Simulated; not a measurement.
**One crystal, many levels of theory: WTe2/WTe2/WTe2 (multilayer of trigonal-prismatic sheets)**

Wanted: a ladder of band gaps for WTe2/WTe2/WTe2 (multilayer of trigonal-prismatic sheets), from density functionals to G0W0.

Program: an electronic-structure code. Level of theory: density functionals, hybrids and G0W0, plane waves, PAW. Results are calculated unless marked as measured.

**1. The structure**

The cell holds 9 atoms: 3 W and 6 Te. Its edges and angles: a = 3.441 Å, b = 3.441 Å, c = 57.300 Å, α = 90.0°, β = 90.0°, γ = 120.0°. Regions: layer 1 (WTe2), 3 atoms (1 W and 2 Te); layer 2 (WTe2), 3 atoms (1 W and 2 Te); layer 3 (WTe2), 3 atoms (1 W and 2 Te). Vacuum lies along c.

The structure was relaxed with PBEsol-D3(BJ). The runs that relaxed it are not among those shown. Spin-orbit coupling is left out unless a step names it. The default PAW set here is soft_2. Its files were made with PBE. The Coulomb interaction is cut off across the vacuum.

**2. PBEsol on the 6×6×1 mesh**

Levels along a band path and on the mesh show where this functional puts the band edges.

This step: DFT, PBEsol, plane waves, PAW.

File input.yaml:

```yaml
crystal:
  lattice:
    - [3.4405640781, 0.0, 0.0]
    - [-1.720282039, 2.979615895, 0.0]
    - [0.0, 0.0, 57.3]
  atoms:
    - { symbol: W, position: [0.3333333333, 0.6666666667, 0.3832128411] }
    - { symbol: Te, position: [0.6666666667, 0.3333333333, 0.4151189316] }
    - { symbol: Te, position: [0.6666666667, 0.3333333333, 0.3513639983] }
    - { symbol: W, position: [0.6666666667, 0.3333333333, 0.5] }
    - { symbol: Te, position: [0.3333333333, 0.6666666667, 0.5318395953] }
    - { symbol: Te, position: [0.3333333333, 0.6666666667, 0.4681604047] }
    - { symbol: W, position: [0.3333333333, 0.6666666667, 0.6167871589] }
    - { symbol: Te, position: [0.6666666667, 0.3333333333, 0.6486360017] }
    - { symbol: Te, position: [0.6666666667, 0.3333333333, 0.5848810684] }
  periodic: [true, true, false]
kpoints:
  mp_grid: { grid: [6, 6, 1] }
  band_path:
    path:
      - [0, 0, 0]
      - [0.5, 0, 0]
      - [0.3333333333333, 0.3333333333333, 0]
      - [0, 0, 0]
    npoints: 10
hamiltonian:
  xc: pbesol
scf:
  occupations: { method: fermi_dirac, width: 0.02 }
  n_extra_bands: 7
output:
  eigenvalues: true
  write_density: true
  write_potential: true
  elf: true
  volumetric_format: npy
```

On the command line:

```sh
$ dft run input.yaml --threads 3 --pin off --max-ram 92160MiB --backend cuda --events-out ev --progress --plain --runs-dir out --devices 1 --max-vram 13GiB
```

Numbers of over 12 decimals in the logs are rounded to 6 here.

Log:

```text
scf.n_extra_bands = 7 over 69 filled bands (N_el = 138.0): the run solves 76 bands
GPUs: using 1 of 1 available (devices: 1).
Engine: dft, x86_64-unknown-linux-gnu
Pseudopotentials: kind: paw
Pseudopotential: W, paw, valence charge 14, recommended cutoff 420 eV (normal), W.paw
Pseudopotential: Te, paw, valence charge 16, recommended cutoff 420 eV (normal), Te.paw
Functional definition: PBEsol
  exchange = pbesol_x
  correlation = pbesol_c
device memory: the entry about to start is reckoned to put 6.7 GiB on a device that reports 50.7 GiB free (of which the cap on the GPU budget leaves the run 13.0 GiB)
GPU FFT provider: cuFFT
GPU libraries: cuBLAS 13.8.2, cuFFT 12.4.0, cuSOLVER 12.3.4
Crystal: 9 atoms, lattice volume = 587.414 Å³
Basis set: ecut = 420 eV, 11435 PW (Γ)
Bands: 76, of which v1, the nominal top of the filled ones, is band 69 counted from 1 (68 counted from 0)
Symmetry: 12 space group operations
Space group: P-6m2 (ITA 187), of the structure as read, at distance tolerance 8.4e-5 Å
k-points: 7 of 36 (time reversal used)
Non-local potential: W, projectors of the file, l = 0: 3, l = 1: 2, l = 2: 2, l = 3: 1
Non-local potential: Te, projectors of the file, l = 0: 2, l = 1: 2, l = 2: 2, l = 3: 2
PAW form: soft (Blöchl's): semilocal exchange-correlation on the pseudo side does not see the compensation charge
PAW frozen core: W, regenerated for the run's functional, and the local potential with it (the file was generated under x = pbe(κ = 0.804, μ = 0.219515), c = pbe(β = 0.066725))
PAW frozen core: Te, regenerated for the run's functional, and the local potential with it (the file was generated under x = pbe(κ = 0.804, μ = 0.219515), c = pbe(β = 0.066725))
PAW one-centre angular grid: W, 590 points (default); XC on 64 Gauss nodes
PAW one-centre angular grid: Te, 590 points (default); XC on 64 Gauss nodes
Initial density: superposition of atomic densities (neutral atoms: chi_scale 0, normalization atom), corrected by the library's trained network
Initial wavefunctions: pseudopotential atomic-orbital guess
GPU buffer pool allocated for 221184 grid points (all kernels)
GPU transforms: local potential and band sums: pruned to the plane-wave sphere, on 24×24×384
Functional: x = pbesol(κ = 0.804, μ = 0.123457), c = pbesol(β = 0.046)
SCF iter   1: F=—  HF=-72179.351382 eV  |F-HF|=—  |Δ(HF+E_count)|=         —  Δρ=2.93e-3  dr2=7.16e-2  ethr=1.77e-3  ⟨swp⟩=12.1  Hψ=3167  notcnv=0
preconditioner: auto → Resta (q_TF=auto, 2.143 Å⁻¹)  ε∞=3.7  [insulator: Δε(μ)=0.787 eV  Ē_g=6.860 eV  σ=0.020 eV  W_gap=1.00  n_scr=80 (ndim 8)  ℏωp=11.3 eV  f_vac=0.636  D(μ)=0.00/eV (n_scr^D=0)  ε∞_Penn≈3.7  vacuum switching on, ρ_ref=3.4e-3 e/Å³]
SCF iter   2: F=—  HF=-72179.352646 eV  |F-HF|=—  |Δ(HF+E_count)|=   1.26e-3  Δρ=1.70e-3  dr2=8.01e-2  ethr=5.19e-5  ⟨swp⟩=4.9  Hψ=1361  notcnv=0  defer=10
SCF iter   3: F=—  HF=-72179.351298 eV  |F-HF|=—  |Δ(HF+E_count)|=   1.35e-3  Δρ=1.13e-3  dr2=1.65e-2  ethr=5.19e-5  ⟨swp⟩=4.9  Hψ=828  notcnv=0  defer=10
SCF iter   4: F=—  HF=-72179.351576 eV  |F-HF|=—  |Δ(HF+E_count)|=   2.77e-4  Δρ=4.65e-4  dr2=3.47e-3  ethr=1.20e-5  ⟨swp⟩=3.1  Hψ=828  notcnv=0  defer=10
SCF iter   5: F=—  HF=-72179.351811 eV  |F-HF|=—  |Δ(HF+E_count)|=   2.35e-4  Δρ=1.54e-4  dr2=4.49e-4  ethr=2.51e-6  ⟨swp⟩=3.0  Hψ=832  notcnv=0  defer=10
SCF iter   6: F=—  HF=-72179.352440 eV  |F-HF|=—  |Δ(HF+E_count)|=   6.29e-4  Δρ=4.21e-5  dr2=3.28e-5  ethr=3.26e-7  ⟨swp⟩=3.0  Hψ=835  notcnv=0  defer=10
SCF iter   7: F=—  HF=-72179.352816 eV  |F-HF|=—  |Δ(HF+E_count)|=   3.77e-4  Δρ=2.94e-5  dr2=2.08e-5  ethr=2.38e-8  ⟨swp⟩=3.9  Hψ=1041  notcnv=0  defer=10
SCF iter   8: F=—  HF=-72179.352817 eV  |F-HF|=—  |Δ(HF+E_count)|=   1.10e-6  Δρ=1.56e-5  dr2=3.03e-6  ethr=1.50e-8  ⟨swp⟩=2.9  Hψ=808  notcnv=0  defer=10
SCF iter   9: F=—  HF=-72179.352819 eV  |F-HF|=—  |Δ(HF+E_count)|=   1.21e-6  Δρ=4.65e-6  dr2=2.62e-7  ethr=2.20e-9  ⟨swp⟩=3.0  Hψ=895  notcnv=0  defer=10
SCF iter  10: F=-72179.352819 eV  HF=-72179.352819 eV  |F-HF|=1.72e-8  |Δ(HF+E_count)|=   1.51e-7  Δρ=1.47e-6  dr2=3.76e-8  ethr=7.25e-11  ⟨swp⟩=15.1  Hψ=2238  notcnv=0
SCF 1 converged in 10 iterations: F = -72179.352819 eV  dr2 = 3.76e-8
[...]
device memory: the entry about to start is reckoned to put 4.9 GiB on a device that reports 59.4 GiB free (of which the cap on the GPU budget leaves the run 13.0 GiB)
NSCF: frozen V_eff on 31 k-points
WARN: The output density's exchange-correlation potential varies sharply where the density is thin. Do not read a vacuum level from v_tot or v_xc, or from such a field of the output density. On a cell that repeats whose density bears no net charge and no dipole along the vacuum's axis use v_es (v_loc + v_h of the components); under efield.dipole_correction with no amplitude use v_es + v_field, which holds any externa [...]
SCF converged after 10 iterations
Free energy (F): -72179.352819 eV
Harris-Foulkes:  -72179.352819 eV  (|F-HF|=1.72e-8)
Internal energy: -72179.352819 eV  (E = F + TS)
E sigma→0 (E₀):  -72179.352819 eV
Fermi energy:    -4.122822 eV
--- Per-component energies (eV) ---
  E_band       = -4224.065774
  E_kinetic    = 2452.671393
  E_local      = -1313165.838159  (includes V_loc(G=0)·N_el)
  E_nonlocal   = -1832.032942
  E_hartree    = 656170.180222
  E_xc         = -1542.413368
  E_vxc        = -1349.761406  (∫ρ·V_xc dr)
  E_paw        = -52820.973612  (= ΣΔE_a)
  E_vpaw       = -2669.488344  (= ΣTr[D̂ρ^β])
  E_aug_tail   = -0.001314  (compensation charges beyond the density's cutoff)
  E_ewald      = 638556.140693
  E_core_change = 2.914268  (= ΣΔE_core)
  E_smearing   = -0.000000  (= −TS)
  E_closure    = -0.000000  (closes the sum)
  Σ components = -72179.352819   (vs F -72179.352819, Δ=0.00e0)
--- Band table (eV; the first three rows and the last of 7) ---
  k-point 0: bands = [... 65 lower, -5.4317, -5.4317, -4.6018, -4.5168, -1.4399 (-1.4399°), -1.4399 (-1.4399°), -1.3866, -1.3866, ... 3 higher]
  k-point 1: bands = [... 65 lower, -5.6364, -5.6108, -5.0764, -4.9816, -2.6034, -2.4963, -2.3328, -2.1449, ... 3 higher]
  k-point 2: bands = [... 65 lower, -5.8769, -5.4491, -5.3137, -5.2237, -3.2019, -2.9996, -2.7450, -2.7407, ... 3 higher]
  k-point 6: bands = [... 65 lower, -6.6042, -4.9592, -4.7834, -4.5813, -3.3909, -3.3309, -3.3190, -3.3181, ... 3 higher]
  ° read free of the cell's end (the report's vacuum.weakly_bound_levels)
```

It took 8.5 s on 1 × NVIDIA H100 80GB HBM3 (shared by 6 runs) with 3 threads of AMD EPYC 7R13 (Zen 3), shared host; peak memory 1.1 GiB; 10 s of CPU time.

This step gave:

- filled bands: 69
- gap: 0.7238 eV
- valence top at: Γ
- conduction bottom at: k = (0.200, 0.200, 0.000)
- least direct gap: 1.190 eV
- cell height: 57.3 Å
- thickness between outer atoms: 17.03 Å
- ionisation potential (top face): 4.517 eV
- electron affinity (top face): 3.793 eV

Over mesh and path the gap is 0.724 eV, from k = Γ to k = (0.200, 0.200, 0.000). The least direct gap found is 1.190 eV, at k = (0.333, 0.333, 0.000). On the 6×6×1 mesh alone the same run gives 0.822 eV, so that mesh misses an edge of PBEsol: 0.822 − 0.724 = +0.098 eV. The program's warnings for this run: xc potential rough in thin density.

**3. PBEsol+SOC on the 6×6×1 mesh**

This run has two-component orbitals with spin-orbit coupling.

This step: DFT, PBEsol with spin-orbit coupling, plane waves, PAW.

input.yaml, as its differences from that of step 2:

```diff
@@ -20,7 +20,7 @@
     path:
-      - [0, 0, 0]
-      - [0.5, 0, 0]
-      - [0.3333333333333, 0.3333333333333, 0]
-      - [0, 0, 0]
-    npoints: 10
+      - [0.0, 0.0, 0.0]
+      - [0.5, 0.0, 0.0]
+      - [0.3333333333, 0.3333333333, 0.0]
+      - [0.2, 0.2, 0.0]
+    npoints: 1
 hamiltonian:
@@ -29,8 +29,7 @@
   occupations: { method: fermi_dirac, width: 0.02 }
-  n_extra_bands: 7
+  n_extra_bands: 14
+magnetization:
+  noncollinear: true
+  spin_orbit: true
 output:
   eigenvalues: true
-  write_density: true
-  write_potential: true
-  elf: true
-  volumetric_format: npy
```

Log:

```text
[...]
GPUs: using 1 of 1 available (devices: 1).
[...]
non-collinear run that drives no moment, with spin-orbit: no starting moment large enough to seed its density (crystal.atoms[].spin), no starting occupations that ask for one, no magnetisation constraint and no magnetic field, so the semilocal B_xc is pinned to zero
[...]
GPU FFT provider: cuFFT
GPU libraries: cuBLAS 13.8.2, cuFFT 12.4.0, cuSOLVER 12.3.4
Crystal: 9 atoms, lattice volume = 587.414 Å³
Basis set: ecut = 420 eV, 11435 PW (Γ)
Bands: 152, of which v1, the nominal top of the filled ones, is band 138 counted from 1 (137 counted from 0)
Symmetry: 12 space group operations + 12 with time reversal
[...]
k-points: 7 of 36 (time reversal used)
Projection manifold: j_resolved (fully-relativistic pseudo-atomic orbitals)
[...]
GPU buffer pool allocated for 221184 grid points (all kernels)
[...]
site 6: m = (+0.0000, +0.0000, +0.0000) μB, |m| = 0.0000 μB  (R = 1.11 Å)
  site 7: m = (+0.0000, +0.0000, +0.0000) μB, |m| = 0.0000 μB  (R = 1.11 Å)
  site 8: m = (+0.0000, +0.0000, +0.0000) μB, |m| = 0.0000 μB  (R = 1.11 Å)
Free energy (F): -72267.594878 eV
[...]
Internal energy: -72267.594878 eV  (E = F + TS)
E sigma→0 (E₀):  -72267.594878 eV
Fermi energy:    -4.037151 eV
[...]
--- Band table (eV; the first three rows and the last of 7) ---
  k-point 0: bands = [... 134 lower, -4.5403, -4.5403, -4.3911, -4.3911, -1.7898 (-1.7898°), -1.7898 (-1.7898°), -1.7182 (-1.7182°), -1.7182 (-1.7182°), ... 10 higher]
  k-point 1: bands = [... 134 lower, -4.9762, -4.9762, -4.9255, -4.9255, -2.5915, -2.5915, -2.4656, -2.4656, ... 10 higher]
  k-point 2: bands = [... 134 lower, -5.2361, -5.2361, -5.1472, -5.1472, -3.1718, -3.1718, -2.9784, -2.9784, ... 10 higher]
  k-point 6: bands = [... 134 lower, -4.9668, -4.5430, -4.4805, -4.4117, -3.5349, -3.5160, -3.3960, -3.3141, ... 10 higher]
  ° read free of the cell's end (the report's vacuum.weakly_bound_levels)
[key lines of the parts left out:]
SCF converged after 13 iterations
Magnetization: |M| = 0.0000 μB,  M = (+0.0000, +0.0000, +0.0000) μB
```

The job ended after 16 s (1 × NVIDIA H100 80GB HBM3 (shared by 6 runs) with 3 threads; peak memory 1.3 GiB; 12 s of CPU time).

Numbers from this step:

* gap: 0.6055 eV
* valence top at: Γ
* conduction bottom at: k = (0.200, 0.200, 0.000)
* least direct gap: 0.8768 eV
* cell height: 57.3 Å
* thickness between outer atoms: 17.03 Å
* ionisation potential (top face): 4.391 eV
* electron affinity (top face): 3.786 eV

Over mesh and listed points the gap is 0.606 eV, from k = Γ to k = (0.200, 0.200, 0.000). The least direct gap found is 0.877 eV, at k = (0.333, 0.333, 0.000). On the 6×6×1 mesh alone the same run gives 0.731 eV, so that mesh misses an edge of PBEsol+SOC: 0.731 − 0.606 = +0.125 eV. PBEsol+SOC against PBEsol: 0.606 − 0.724 = −0.118 eV, with the same mesh, set of files (read in its fully relativistic form for the spin-orbit run) and cutoff, and both edges at the same k points. The spin-orbit run sees mesh and listed points alone, so its gap is an upper bound: the coupling can move an edge off these points, the more so as this crystal has no centre of inversion, and the change over the zone, its sign included where it is small, is not known.

**4. HSE06 on the 6×6×1 mesh**

HSE06 mixes in a quarter of exact exchange at short range.

This step: DFT, HSE06, plane waves, PAW.

input.yaml, as its differences from that of step 3:

```diff
@@ -26,10 +26,11 @@
 hamiltonian:
-  xc: pbesol
+  xc: hse06
 scf:
-  occupations: { method: fermi_dirac, width: 0.02 }
-  n_extra_bands: 14
-magnetization:
-  noncollinear: true
-  spin_orbit: true
+  occupations: { method: fixed }
+  n_extra_bands: 7
 output:
   eigenvalues: true
+  write_density: true
+  write_potential: true
+  elf: true
+  volumetric_format: npy
```

Log:

```text
[...]
GPUs: using 1 of 1 available (devices: 1).
[...]
davidson cushion auto → on  (no smearing: the cushion is to keep the highest requested band from converging to the state above it; pin scf.eigensolver.cushion to override)
[...]
GPU FFT provider: cuFFT
GPU libraries: cuBLAS 13.8.2, cuFFT 12.4.0, cuSOLVER 12.3.4
Crystal: 9 atoms, lattice volume = 587.414 Å³
Basis set: ecut = 420 eV, 11435 PW (Γ)
[...]
k-point 0: bands = [... 65 lower, -5.7964, -5.7964, -4.8743, -4.7216, -1.0960, -1.0960, -1.0423, -1.0423, ... 3 higher]
  k-point 1: bands = [... 65 lower, -6.0393, -5.9882, -5.3633, -5.3057, -2.3051, -2.2004, -2.0300, -1.7944, ... 3 higher]
  k-point 2: bands = [... 65 lower, -6.2908, -5.8536, -5.7063, -5.6034, -2.9421, -2.7258, -2.4779, -2.4517, ... 3 higher]
  k-point 6: bands = [... 65 lower, -7.1646, -5.2001, -5.0046, -4.7867, -3.1806, -3.0885, -3.0733, -3.0720, ... 3 higher]
  the weakly bound empty levels are not read free of the cell's end (exact_exchange)
[key lines of the parts left out:]
Free energy (F): -73063.985303 eV
Fermi energy:    -4.721562 eV
```

Elapsed: 72 s, on 1 × NVIDIA H100 80GB HBM3 (shared by 6 runs) with 3 threads; peak memory 2.6 GiB.

This step gave:

```yaml
gap: 1.097 eV
valence_top_at: Γ
conduction_bottom_at: k = (0.200, 0.200, 0.000)
least_direct_gap: 1.606 eV
ionisation_potential_top_face: 4.721 eV
electron_affinity_top_face: 3.624 eV
exact_exchange_fraction: 0.25
```

Over mesh and listed points the gap is 1.097 eV, from k = Γ to k = (0.200, 0.200, 0.000). The least direct gap found is 1.606 eV, at k = (0.333, 0.333, 0.000). On the 6×6×1 mesh alone the same run gives 1.208 eV, so that mesh misses an edge of HSE06: 1.208 − 1.097 = +0.111 eV. HSE06 against PBEsol: 1.097 − 0.724 = +0.373 eV, with the same mesh, files and cutoff, and both edges at the same k points. The program's warnings for this run: xc potential rough in thin density.

[end of part 1 of 2]

[Paths, hosts, dates, memory and timing lines, banners, echoed tables and standing remarks are left out of the program output.]

[Logs are printed without paths, hosts, clocks, repeated set-up lines and the standing remarks that a program may print on its own settings, such as how far it seeks lower states.]

[Runs of the session that timed out or met a known fault of the program may be left out.]

[Cells called generated may have been cut or substituted from an entry of the Crystallography Open Database or the Materials Project.]

[Hosts, paths, dates, database ids (printed as entryN), source tags and the programs' standing remarks are cut or masked in the printed files.]
